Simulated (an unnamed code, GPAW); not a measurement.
## Al chain with two N atoms in line: current against bias, fitted and tested on a withheld row

System: Al chain with two N atoms in line, 14 Al and 2 N in the cell. Cell as run: a = 9.000, b = 9.000, c = 35.983 Å, angles 90.0, 90.0, 90.0°, 16 atoms.

Method: unnamed-code plane waves; relaxation of the junction with the lead ends held; PAW set soft_1; GPAW LCAO, PAW setups; Landauer transmission from Green's functions with principal layers (ASE), zero bias (GPAW 26.7.0). Settings shared by all rows: DZP basis, PBE, grid spacing 0.18 Å, smearing width 0.1 eV, energies (-2, 2, 0.025) eV, broadening 0.0001 eV, 1×1×2 SCF mesh, 12 k-points along the leads, period 9.6 Å, temperature 300 K. The currents use the zero-bias T(E) throughout, which holds only while the bias is small against the distance to the nearest feature.

Current through one cell, from the zero-bias transmission. not self-consistent under bias; the bias window is split evenly.

Computed values, one withheld:

```csv
bias (V),current (μA)
0.1,8.6
0.2,17.2
0.5,42.3
1,?
1.5,96.9
2,121.6
```

Q: Fit the rows given and predict the current at bias = 1 V.

**Law.** With a transmission fixed at zero bias and a window split evenly, the current is odd in the bias: the first term is the conductance and the next ones follow the change of the transmission across the window. In symbols, I = c1 V + c3 V³ + c5 V⁵, with current in μA.

**Fit.** Least squares on 5 rows gives c1 = 87.884, c3 = -14.94 and c5 = 2.0421.

```csv
bias (V),computed,fit,computed − fit
0.1,8.6,8.77,-0.17
0.2,17.2,17.46,-0.26
0.5,42.3,42.14,0.16
1.5,96.9,96.91,-0.01
2,121.6,121.60,0.00
```

In this fit the linear term is a conductance of 1.13 G₀ (G₀ = 77.48 μS).

**Prediction.** At bias = 1 V the law predicts 74.99 μA. The computed value is 73.1 μA, 1.89 below the prediction (2.5 % of it). The row lies between fitted rows, so this is an interpolation. The miss is 12 times the rms residual of the fit, 0.16.

So the prediction fails: the law follows the fitted rows but not this one.

Measured cost: 2.4 min on 1 thread of Intel Xeon Platinum 8488C (Sapphire Rapids), shared host (GPAW, transmission, PBE, LCAO, Al7N, 16 atoms, k-mesh 1×1×2, basis dzp, transverse mesh 1×1).

[Logs are printed without paths, hosts, clocks, repeated set-up lines and the standing remarks that a program may print on its own settings, such as how far it seeks lower states.]

[Hosts, paths, dates, database ids (printed as entryN), source tags and the programs' standing remarks are cut or masked in the printed files.]
